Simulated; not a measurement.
**Random rock-salt alloy of NbC and TiC (64 atoms): a short ab initio trajectory**

Wanted: a short trajectory of random rock-salt alloy of NbC and TiC (64 atoms) with its pair distributions.

Main program and level: unnamed code; Kohn-Sham DFT, PBE, PAW (set soft_2), plane waves.

**1. The starting structure**

The cell holds 64 atoms: 24 Ti, 32 C and 8 Nb. Its edges and angles: a = 8.727 Å, b = 8.727 Å, c = 8.727 Å, α = 90.0°, β = 90.0°, γ = 90.0°. It derives from NbC (rock-salt) and TiC, repeated 2×2×2. Rock-salt NbC, 2 x 2 x 2 conventional cells, 24 of 32 Nb sites given to Ti at random (x = 0.750), lattice by Vegard's rule (a = 4.364 Å); not relaxed, displaced by a Gaussian of 0.02 Å.

Before any run, some limits are plain. The host structure and its lattice constant were typed by rule, without a check against the phase diagram.

**2. Dynamics started at 900 K**

A Nosé–Hoover thermostat steers the temperature while disturbing the dynamics little. The time step is 1.0 fs.

The input, input.yaml:

```yaml
crystal:
  lattice:
    - [8.727, 0.0, 0.0]
    - [0.0, 8.727, 0.0]
    - [0.0, 0.0, 8.727]
  atoms:
    - { symbol: Ti, position: [0.00202, 0.99924, 0.00137] }
    - { symbol: C, position: [0.25233, 0.00287, 0.99899] }
    - { symbol: Nb, position: [0.99947, 0.25154, 0.25091] }
    - { symbol: C, position: [0.2525, 0.25116, 0.25305] }
    - { symbol: Ti, position: [0.24842, 0.00365, 0.24896] }
    - { symbol: C, position: [0.0027, 0.0028, 0.24672] }
    - { symbol: Ti, position: [0.24728, 0.25415, 0.99801] }
    - { symbol: C, position: [0.00019, 0.25351, 0.99861] }
    - { symbol: Ti, position: [0.99905, 0.99993, 0.49985] }
    - { symbol: C, position: [0.25246, 0.00221, 0.49769] }
    - { symbol: Ti, position: [0.99943, 0.25385, 0.75143] }
    - { symbol: C, position: [0.25125, 0.25206, 0.75191] }
    - { symbol: Ti, position: [0.25191, 0.99705, 0.75045] }
    - { symbol: C, position: [0.99954, 0.00449, 0.74919] }
    - { symbol: Nb, position: [0.25133, 0.25078, 0.49704] }
    - { symbol: C, position: [0.99952, 0.24396, 0.49992] }
    - { symbol: Nb, position: [0.00312, 0.50025, 0.99629] }
    - { symbol: C, position: [0.25134, 0.499, 0.99662] }
    - { symbol: Nb, position: [0.99517, 0.75294, 0.24903] }
    - { symbol: C, position: [0.24917, 0.7492, 0.25144] }
    - { symbol: Ti, position: [0.25231, 0.50184, 0.24899] }
    - { symbol: C, position: [0.0019, 0.50392, 0.2517] }
    - { symbol: Nb, position: [0.25089, 0.75173, 0.9992] }
    - { symbol: C, position: [0.00203, 0.74946, 0.99928] }
    - { symbol: Ti, position: [0.00421, 0.49869, 0.50005] }
    - { symbol: C, position: [0.24565, 0.49908, 0.49898] }
    - { symbol: Ti, position: [0.00398, 0.75321, 0.74727] }
    - { symbol: C, position: [0.24861, 0.75022, 0.74828] }
    - { symbol: Ti, position: [0.24829, 0.50049, 0.74828] }
    - { symbol: C, position: [0.00468, 0.50145, 0.74437] }
    - { symbol: Ti, position: [0.25009, 0.75054, 0.50083] }
    - { symbol: C, position: [0.9963, 0.75158, 0.50041] }
    - { symbol: Ti, position: [0.50322, 0.99716, 0.9997] }
    - { symbol: C, position: [0.75082, 0.99701, 0.9974] }
    - { symbol: Ti, position: [0.50093, 0.24533, 0.24959] }
    - { symbol: C, position: [0.74707, 0.24811, 0.25008] }
    - { symbol: Ti, position: [0.74711, 0.00108, 0.24905] }
    - { symbol: C, position: [0.49749, 0.00297, 0.24779] }
    - { symbol: Nb, position: [0.7516, 0.24956, 0.99907] }
    - { symbol: C, position: [0.49922, 0.24508, 0.00162] }
    - { symbol: Ti, position: [0.49969, 0.00138, 0.49719] }
    - { symbol: C, position: [0.74891, 0.00273, 0.50029] }
    - { symbol: Nb, position: [0.49855, 0.25025, 0.74977] }
    - { symbol: C, position: [0.74446, 0.25148, 0.75068] }
    - { symbol: Ti, position: [0.75162, 0.0007, 0.74794] }
    - { symbol: C, position: [0.50093, 0.99726, 0.75155] }
    - { symbol: Ti, position: [0.74942, 0.24696, 0.50074] }
    - { symbol: C, position: [0.49981, 0.25289, 0.4983] }
    - { symbol: Ti, position: [0.5026, 0.50027, 0.00281] }
    - { symbol: C, position: [0.74795, 0.50169, 0.00038] }
    - { symbol: Ti, position: [0.50015, 0.74806, 0.25021] }
    - { symbol: C, position: [0.7504, 0.75166, 0.25299] }
    - { symbol: Ti, position: [0.75196, 0.49918, 0.25097] }
    - { symbol: C, position: [0.50397, 0.49542, 0.24799] }
    - { symbol: Ti, position: [0.75157, 0.749, 0.00254] }
    - { symbol: C, position: [0.49743, 0.74636, 0.00223] }
    - { symbol: Nb, position: [0.49881, 0.50006, 0.49943] }
    - { symbol: C, position: [0.74934, 0.50039, 0.50426] }
    - { symbol: Ti, position: [0.49666, 0.74875, 0.75088] }
    - { symbol: C, position: [0.7535, 0.74982, 0.75158] }
    - { symbol: Ti, position: [0.75099, 0.49882, 0.75095] }
    - { symbol: C, position: [0.50069, 0.50038, 0.74898] }
    - { symbol: Ti, position: [0.74997, 0.75804, 0.49974] }
    - { symbol: C, position: [0.50022, 0.74923, 0.50384] }
kpoints:
  mp_grid: { grid: [1, 1, 1] }
hamiltonian:
  xc: pbe
scf:
  occupations: { method: fermi_dirac, width: 0.025 }
output:
  forces: true
md:
  timestep: 1.0
  n_steps: 61
  ensemble: nvt_nose_hoover
  temperature: 900
  initial_velocities: maxwell_boltzmann
  seed: 4717
```

The run is started by

```
$ dft run input.yaml --threads 8 --pin off --max-ram 15872MiB --backend cpu --events-out ev --progress --plain --runs-dir out
```

Numbers of over 12 decimals in the logs are rounded to 6 here.

The program printed:

```text
Warning: md: disabling space-group detection — thermal motion breaks the input geometry's symmetry, so no spatial operation reduces the k-mesh or symmetrises the density; time reversal is kept, so that k and −k are solved as one point where they differ and the mesh holds both, and exact exchange and, on two spinor components, a DFT+U term hold to it where the run has them: [...]
Engine: dft, aarch64-unknown-linux-gnu
Pseudopotentials: kind: paw
Pseudopotential: Ti, paw, valence charge 12, recommended cutoff 420 eV (normal), Ti.paw
Pseudopotential: C, paw, valence charge 4, recommended cutoff 420 eV (normal), C.paw
Pseudopotential: Nb, paw, valence charge 13, recommended cutoff 420 eV (normal), Nb.paw
[... 5 lines on functional and potentials left out ...]
Crystal: 64 atoms, lattice volume = 664.653 Å³
Basis set: ecut = 420 eV, 13037 PW (Γ), exchange–correlation on 120×120×120 points (8 copies of the dense FFT grid, shifted against one another)
Bands: 324, of which v1, the nominal top of the filled ones, is band 260 counted from 1 (259 counted from 0)
Symmetry: 1 space group operations
k-points: 1
[... 7 lines on functional and potentials left out ...]
Initial density: superposition of atomic densities (neutral atoms: chi_scale 0, normalization atom), corrected by the library's trained network
Initial wavefunctions: pseudopotential atomic-orbital guess
Functional: x = pbe(κ = 0.804, μ = 0.219515), c = pbe(β = 0.066725)
SCF iter   1: F=—  HF=-104485.238253 eV  |F-HF|=—  |Δ(HF+E_count)|=         —  Δρ=1.39e-2  dr2=1.21e0  ethr=1.77e-3  ⟨swp⟩=5.0  Hψ=1168  notcnv=0  defer=7
preconditioner: auto → Kerker (q_TF=auto, 2.619 Å⁻¹)  [metal: Δε(μ)=0.008 eV  Ē_g=6.968 eV  σ=0.025 eV  W_gap=0.08  n_scr=202 (ndim 8)  ℏωp=23.4 eV  f_vac=0.000  D(μ)=52.88/eV (n_scr^D=618)]
SCF iter   2: F=—  HF=-104485.112484 eV  |F-HF|=—  |Δ(HF+E_count)|=   1.26e-1  Δρ=7.07e-3  dr2=2.74e-1  ethr=2.32e-4  ⟨swp⟩=2.0  Hψ=378  notcnv=0  defer=53
SCF iter   3: F=—  HF=-104485.083903 eV  |F-HF|=—  |Δ(HF+E_count)|=   2.86e-2  Δρ=1.90e-3  dr2=2.96e-2  ethr=5.27e-5  ⟨swp⟩=2.0  Hψ=343  notcnv=0  defer=54
SCF iter   4: F=—  HF=-104485.081563 eV  |F-HF|=—  |Δ(HF+E_count)|=   2.34e-3  Δρ=7.13e-4  dr2=4.05e-3  ethr=5.70e-6  ⟨swp⟩=2.0  Hψ=405  notcnv=0  defer=54
SCF iter   5: F=—  HF=-104485.081175 eV  |F-HF|=—  |Δ(HF+E_count)|=   3.87e-4  Δρ=1.80e-4  dr2=2.68e-4  ethr=7.79e-7  ⟨swp⟩=2.0  Hψ=350  notcnv=0  defer=54
SCF iter   6: F=—  HF=-104485.081148 eV  |F-HF|=—  |Δ(HF+E_count)|=   2.79e-5  Δρ=5.09e-5  dr2=2.92e-5  ethr=5.15e-8  ⟨swp⟩=2.0  Hψ=353  notcnv=0  defer=54
SCF iter   7: F=—  HF=-104485.080069 eV  |F-HF|=—  |Δ(HF+E_count)|=   1.08e-3  Δρ=2.04e-5  dr2=4.08e-6  ethr=5.62e-9  ⟨swp⟩=2.0  Hψ=586  notcnv=0  defer=54
SCF iter   8: F=—  HF=-104485.080069 eV  |F-HF|=—  |Δ(HF+E_count)|=   2.71e-7  Δρ=5.40e-6  dr2=2.26e-7  ethr=7.84e-10  ⟨swp⟩=2.0  Hψ=372  notcnv=0  defer=54
SCF iter   9: F=-104485.080069 eV  HF=-104485.080069 eV  |F-HF|=1.39e-8  |Δ(HF+E_count)|=   2.59e-8  Δρ=2.06e-6  dr2=2.69e-8  ethr=1.23e-11  ⟨swp⟩=4.0  Hψ=851  notcnv=0
SCF 1 converged in 9 iterations: F = -104485.080069 eV  dr2 = 2.69e-8
  greatest PAW one-centre occupation: 0.999 electrons in one spin orbital (limit 2), on the Ti atom at site 44 (counted from 0), in its partial waves of l = 0
md step     0: t =     0.00 fs  T =   900.0 K  F+E_penalty+E_count = -104485.08006892 eV  E_kin = 7.329042 eV  conserved = -104477.75102698 eV  (9 SCF iters)
[...]
md step     1: t =     1.00 fs  T =   893.9 K  F+E_penalty+E_count = -104485.03033814 eV  E_kin = 7.279362 eV  conserved = -104477.75097705 eV  (7 SCF iters)
[...]
md step     2: t =     2.00 fs  T =   876.9 K  F+E_penalty+E_count = -104484.89182468 eV  E_kin = 7.141182 eV  conserved = -104477.75065712 eV  (7 SCF iters)
md step     3: t =     3.00 fs  T =   849.7 K  F+E_penalty+E_count = -104484.66944803 eV  E_kin = 6.919409 eV  conserved = -104477.75010425 eV  (7 SCF iters)
md step     4: t =     4.00 fs  T =   813.2 K  F+E_penalty+E_count = -104484.37178352 eV  E_kin = 6.622601 eV  conserved = -104477.74937369 eV  (7 SCF iters)
md step     5: t =     5.00 fs  T =   769.0 K  F+E_penalty+E_count = -104484.01032872 eV  E_kin = 6.262246 eV  conserved = -104477.74851856 eV  (4 SCF iters)
md step     6: t =     6.00 fs  T =   718.6 K  F+E_penalty+E_count = -104483.59872796 eV  E_kin = 5.851991 eV  conserved = -104477.74757993 eV  (4 SCF iters)
md step     7: t =     7.00 fs  T =   664.0 K  F+E_penalty+E_count = -104483.15215268 eV  E_kin = 5.407016 eV  conserved = -104477.74658430 eV  (4 SCF iters)
md step     8: t =     8.00 fs  T =   607.1 K  F+E_penalty+E_count = -104482.68682504 eV  E_kin = 4.943548 eV  conserved = -104477.74555229 eV  (3 SCF iters)
md step     9: t =     9.00 fs  T =   549.9 K  F+E_penalty+E_count = -104482.21955634 eV  E_kin = 4.478376 eV  conserved = -104477.74451580 eV  (4 SCF iters)
md step    10: t =    10.00 fs  T =   494.7 K  F+E_penalty+E_count = -104481.76720277 eV  E_kin = 4.028310 eV  conserved = -104477.74351593 eV  (6 SCF iters)
md step    11: t =    11.00 fs  T =   443.2 K  F+E_penalty+E_count = -104481.34600614 eV  E_kin = 3.609530 eV  conserved = -104477.74259933 eV  (4 SCF iters)
md step    12: t =    12.00 fs  T =   397.5 K  F+E_penalty+E_count = -104480.97084403 eV  E_kin = 3.236845 eV  conserved = -104477.74181486 eV  (3 SCF iters)
md step    13: t =    13.00 fs  T =   358.9 K  F+E_penalty+E_count = -104480.65445597 eV  E_kin = 2.922933 eV  conserved = -104477.74120719 eV  (3 SCF iters)
md step    14: t =    14.00 fs  T =   328.8 K  F+E_penalty+E_count = -104480.40671550 eV  E_kin = 2.677622 eV  conserved = -104477.74081450 eV  (3 SCF iters)
md step    15: t =    15.00 fs  T =   307.9 K  F+E_penalty+E_count = -104480.23401521 eV  E_kin = 2.507289 eV  conserved = -104477.74066598 eV  (3 SCF iters)
md step    16: t =    16.00 fs  T =   296.5 K  F+E_penalty+E_count = -104480.13882786 eV  E_kin = 2.414423 eV  conserved = -104477.74077683 eV  (3 SCF iters)
md step    17: t =    17.00 fs  T =   294.4 K  F+E_penalty+E_count = -104480.11949708 eV  E_kin = 2.397432 eV  conserved = -104477.74114266 eV  (3 SCF iters)
md step    18: t =    18.00 fs  T =   300.9 K  F+E_penalty+E_count = -104480.17030053 eV  E_kin = 2.450695 eV  conserved = -104477.74174057 eV  (2 SCF iters)
md step    19: t =    19.00 fs  T =   315.0 K  F+E_penalty+E_count = -104480.28180053 eV  E_kin = 2.564907 eV  conserved = -104477.74253097 eV  (3 SCF iters)
md step    20: t =    20.00 fs  T =   335.0 K  F+E_penalty+E_count = -104480.44146524 eV  E_kin = 2.727689 eV  conserved = -104477.74345907 eV  (6 SCF iters)
md step    21: t =    21.00 fs  T =   359.1 K  F+E_penalty+E_count = -104480.63451002 eV  E_kin = 2.924411 eV  conserved = -104477.74446333 eV  (3 SCF iters)
md step    22: t =    22.00 fs  T =   385.5 K  F+E_penalty+E_count = -104480.84488604 eV  E_kin = 3.139166 eV  conserved = -104477.74547983 eV  (3 SCF iters)
md step    23: t =    23.00 fs  T =   412.1 K  F+E_penalty+E_count = -104481.05633019 eV  E_kin = 3.355805 eV  conserved = -104477.74644300 eV  (3 SCF iters)
[...]
md step    54: t =    54.00 fs  T =   717.4 K  F+E_penalty+E_count = -104483.11451881 eV  E_kin = 5.841808 eV  conserved = -104477.74829079 eV  (4 SCF iters)
md step    55: t =    55.00 fs  T =   716.7 K  F+E_penalty+E_count = -104483.08405426 eV  E_kin = 5.836361 eV  conserved = -104477.74814372 eV  (3 SCF iters)
md step    56: t =    56.00 fs  T =   709.7 K  F+E_penalty+E_count = -104483.00193351 eV  E_kin = 5.779112 eV  conserved = -104477.74788410 eV  (3 SCF iters)
md step    57: t =    57.00 fs  T =   696.7 K  F+E_penalty+E_count = -104482.87190183 eV  E_kin = 5.673580 eV  conserved = -104477.74752022 eV  (3 SCF iters)
md step    58: t =    58.00 fs  T =   678.5 K  F+E_penalty+E_count = -104482.69955120 eV  E_kin = 5.525162 eV  conserved = -104477.74705701 eV  (3 SCF iters)
md step    59: t =    59.00 fs  T =   655.9 K  F+E_penalty+E_count = -104482.49218302 eV  E_kin = 5.341006 eV  conserved = -104477.74649811 eV  (3 SCF iters)
md step    60: t =    60.00 fs  T =   629.9 K  F+E_penalty+E_count = -104482.25863762 eV  E_kin = 5.129824 eV  conserved = -104477.74585922 eV  (6 SCF iters)
[...]
md step    61: t =    61.00 fs  T =   601.9 K  F+E_penalty+E_count = -104482.00904021 eV  E_kin = 4.901647 eV  conserved = -104477.74516499 eV  (6 SCF iters)
SCF converged after 6 iterations
Free energy (F): -104482.009040 eV
Harris-Foulkes:  -104482.009040 eV  (|F-HF|=1.16e-8)
Internal energy: -104481.939233 eV  (E = F + TS)
E sigma→0 (E₀):  -104481.974137 eV
Entropy (-TS):   -0.069807 eV (-1.091 meV/atom)
Fermi energy:    15.487266 eV
--- Per-component energies (eV) ---
  E_band       = -2917.586617
  E_kinetic    = 12586.516857
  E_local      = -24354.797118  (includes V_loc(G=0)·N_el)
  E_nonlocal   = 1916.663730
  E_hartree    = 9329.840627
  E_xc         = -5342.534751
  E_vxc        = -6619.873540  (∫ρ·V_xc dr)
  E_paw        = -52856.436549  (= ΣΔE_a)
  E_vpaw       = -5105.774765  (= ΣTr[D̂ρ^β])
  E_aug_tail   = 0.003233  (compensation charges beyond the density's cutoff)
  E_ewald      = -45761.195261
  E_smearing   = -0.069807  (= −TS)
  E_closure    = -0.000000  (closes the sum)
  Σ components = -104482.009040   (vs F -104482.009040, Δ=0.00e0)
--- Forces (eV/Å), atoms counted from 1 ---
  atom   1  Ti    -0.60947469    -0.23618188     1.28242188
  atom   2  C     -0.66338993    -0.30139353    -0.60690992
  atom   3  Nb    -0.73668488    -2.02658473    -0.24919547
  atom   4  C      1.75853003     0.40386408     0.01325950
  atom   5  Ti    -1.35669054     0.70187236     1.09492706
  atom   6  C     -0.95430174    -0.05547914    -0.16704182
  atom   7  Ti     0.06676306     1.18848165    -0.72384020
  atom   8  C     -1.87661139     0.91862444    -0.10628854
  atom   9  Ti     0.34211803    -0.12359914    -1.07652273
  atom  10  C     -0.22698882    -1.46720860     0.30410043
  atom  11  Ti     1.52265232    -0.00795277     0.81478944
  atom  12  C      1.58518938    -0.23899703     0.18104765
  atom  13  Ti     0.69252247     0.19601183     0.37770772
  atom  14  C      0.61621583     0.67952125     0.31277103
[...]
atom  63  Ti     0.51859645     0.45463140     0.59939208
  atom  64  C     -0.06246462    -0.45884752    -0.83037804
  max |Σ_I F_I| component: 2.39e-5 eV/Å
--- MD trajectory: 61 steps, t = 0.0 → 61.0 fs ---
  final state: T = 601.9 K   F+E_penalty+E_count = -104482.00904021 eV   E_kin = 4.901647 eV
  conserved energy: peak-to-peak 1.036e-2 eV (1.619e-4 eV/atom) over 61.0 fs
```

Run time: 1.7 min. Hardware: 8 threads of Arm Neoverse V2, shared host; peak memory 1.1 GiB; 12 min of CPU time.

In the SCF lines HF is the Harris–Foulkes energy and dr2 the Hartree energy of the density residual, in eV; the loop may stop once dr2 is under the threshold and the program's other checks hold. Hψ counts applications of the Hamiltonian.

The program notes that it switched symmetry off.

Rows from the run:

```tsv
time (fs)	T (K)	potential (meV/atom)	conserved (meV/atom)
0.0	900	0.0	0.00
4.0	813	11.1	0.03
8.0	607	37.4	0.09
12.0	397	64.2	0.14
16.0	296	77.2	0.16
20.0	335	72.5	0.12
24.0	437	59.8	0.06
28.0	492	53.4	0.04
33.0	435	61.4	0.08
37.0	370	70.4	0.13
41.0	384	69.2	0.14
45.0	492	56.4	0.10
49.0	628	40.2	0.06
53.0	711	31.1	0.04
57.0	697	34.5	0.05
61.0	602	48.0	0.09
```

Mean square displacement from the first frame to the last: Ti 0.013 Å², C 0.015 Å², Nb 0.014 Å².

Table of mean square displacement by time lag:

```tsv
time lag (fs)	C (Å²)	Nb (Å²)	Ti (Å²)
1.0	1.1e-4	1.4e-5	2.8e-5
2.0	4.4e-4	5.3e-5	1.1e-4
3.0	9.7e-4	1.2e-4	2.4e-4
4.0	0.00170	2.1e-4	4.3e-4
7.0	0.00492	6.1e-4	0.00126
8.0	0.00627	7.9e-4	0.00162
9.0	0.00773	9.9e-4	0.00202
11.0	0.0109	0.00142	0.00291
12.0	0.0125	0.00166	0.00339
13.0	0.0142	0.00192	0.00390
14.0	0.0159	0.00218	0.00442
17.0	0.0208	0.00302	0.00608
18.0	0.0223	0.00332	0.00664
19.0	0.0238	0.00361	0.00721
21.0	0.0264	0.00421	0.00833
22.0	0.0276	0.00452	0.00888
23.0	0.0287	0.00482	0.00942
24.0	0.0297	0.00512	0.00995
27.0	0.0321	0.00600	0.0114
28.0	0.0326	0.00628	0.0119
29.0	0.0331	0.00656	0.0123
31.0	0.0336	0.00711	0.0130
```

Over the second half of 61 fs the temperature averages 537 K, rising from about 418 to 670 K (means over the first and last quarter of that half). The conserved energy stays within 0.16 meV/atom, peak to peak. From first frame to last C has the largest mean square displacement, 0.015 Å² at the end; the farthest move is 0.27 Å. The mean temperature of 537 K lies well off the 900 K of the input, so the thermostat hasn't yet brought the run to equilibrium. The run spans 0.06 ps, too short for its means to be equilibrium values.

**3. Local order late in the run**

The g(r) is a mean over the second half; what follows it is taken at the last frame.

Density 5.69 g/cm³, 10.39 Å³ an atom.

Mean of 17 frames. g(r), total and by pair (bins of 0.2 Å):

```tsv
r (Å)	total	C-C	C-Ti	C-Nb	Ti-Ti	Ti-Nb	Nb-Nb
1.90	0.07	0.00	0.14	0.11	0.00	0.00	0.00
2.10	3.11	0.00	6.34	5.84	0.00	0.00	0.00
2.30	2.01	0.00	3.94	4.27	0.00	0.00	0.00
2.50	0.03	0.00	0.06	0.07	0.00	0.00	0.00
2.70	0.00	0.01	0.00	0.00	0.00	0.00	0.00
2.90	0.84	1.75	0.00	0.00	1.91	1.42	0.17
3.10	3.94	7.79	0.00	0.00	7.75	8.23	8.45
3.30	0.42	0.88	0.00	0.00	0.70	0.98	0.84
3.50	0.04	0.00	0.05	0.19	0.03	0.00	0.00
3.70	1.38	0.00	2.87	2.46	0.00	0.00	0.00
3.90	0.88	0.00	1.69	1.97	0.00	0.00	0.00
4.10	0.05	0.09	0.03	0.02	0.03	0.14	0.00
4.30	0.83	1.68	0.00	0.00	1.56	1.95	0.46
4.50	0.44	0.83	0.01	0.03	0.81	1.09	0.41
4.70	0.75	0.00	1.47	1.60	0.00	0.00	0.00
4.90	3.06	0.00	6.16	5.96	0.00	0.00	0.00
5.10	0.55	0.34	0.69	0.76	0.37	0.50	0.51
5.30	2.42	4.96	0.00	0.00	4.67	4.94	3.66
5.50	0.86	1.63	0.00	0.00	1.77	1.85	1.63
5.70	0.01	0.01	0.00	0.00	0.01	0.04	0.00
5.90	0.04	0.08	0.00	0.00	0.07	0.03	0.31
6.10	0.80	1.59	0.00	0.00	1.73	1.30	2.33
6.30	0.59	0.92	0.25	0.27	1.00	0.69	1.70
6.50	2.02	0.02	4.04	4.01	0.01	0.00	0.00
6.70	1.03	0.55	1.50	1.49	0.55	0.66	0.32
6.90	1.57	3.10	0.02	0.03	3.06	3.23	3.25
7.10	0.90	0.51	1.32	1.33	0.50	0.41	0.25
7.30	1.19	0.04	2.34	2.34	0.01	0.08	0.00
```

Bonds by pair of elements; cutoffs follow the first minimum of g(r), held within bounds set by covalent radii, and pairs that aren't listed don't count as bonded:

```tsv
pair A-B	cutoff (Å)	bonds	mean length (Å)	spread (Å)	shortest (Å)	B about A	A about B
C-Ti	2.76	144	2.18	0.084	1.97	4.5	6
C-Nb	2.81	48	2.21	0.087	1.99	1.5	6
```

How many atoms have how many bonded neighbours:

```tsv
element	mean	6
C	6	32
Nb	6	8
Ti	6	24
```

Bond angles, per cent of each kind in bins of 5°:

```tsv
angle (°)	C-Ti-C	Ti-C-Ti	Nb-C-Ti	C-Nb-C	Nb-C-Nb
80–85	5.8	5.7	4.7	4.2	12.5
85–90	32.2	34.5	33.9	35.0	50.0
90–95	38.1	34.8	34.9	33.3	25.0
95–100	3.6	5.3	3.1	7.5	4.2
100–105	0.3	0.8	0.5	0.0	0.0
105–110	0.0	0.0	0.0	0.0	0.0
110–115	0.0	0.0	0.0	0.0	0.0
115–120	0.0	0.0	0.0	0.0	0.0
120–125	0.0	0.0	0.0	0.0	0.0
125–130	0.0	0.0	0.0	0.0	0.0
130–135	0.0	0.0	0.0	0.0	0.0
135–140	0.0	0.0	0.0	0.0	0.0
140–145	0.0	0.0	0.0	0.0	0.0
145–150	0.0	0.0	0.0	0.0	0.0
150–155	0.0	0.0	0.0	0.0	0.0
155–160	0.0	0.0	0.0	0.0	0.0
160–165	0.0	0.0	0.0	0.0	0.0
165–170	0.6	1.5	2.6	0.8	0.0
170–175	7.8	7.2	7.3	8.3	0.0
175–180	11.7	10.2	13.0	10.8	8.3
```

Bond angles (no mean is given where the spread exceeds 20°):

```tsv
angle	count	mean (°)	spread (°)
C-Ti-C	360	-	-
Ti-C-Ti	264	-	-
Nb-C-Ti	192	-	-
C-Nb-C	120	-	-
Nb-C-Nb	24	-	-
```

For some of the pairs, g(r) has its first main peak near 3.08 Å (C-C), 2.17 Å (C-Ti), 2.18 Å (C-Nb), 3.07 Å (Ti-Ti), 3.11 Å (Ti-Nb) and 3.10 Å (Nb-Nb). Counting bonds as in the table, all C atoms have 6, all Nb atoms have 6 and all Ti atoms have 6 bonded neighbours.

(Continued in part 2 of 2.)

[Logs are printed without paths, hosts, clocks, repeated set-up lines and the standing remarks that a program may print on its own settings, such as how far it seeks lower states.]

[Hosts, paths, dates, database ids (printed as entryN), source tags and the programs' standing remarks are cut or masked in the printed files.]
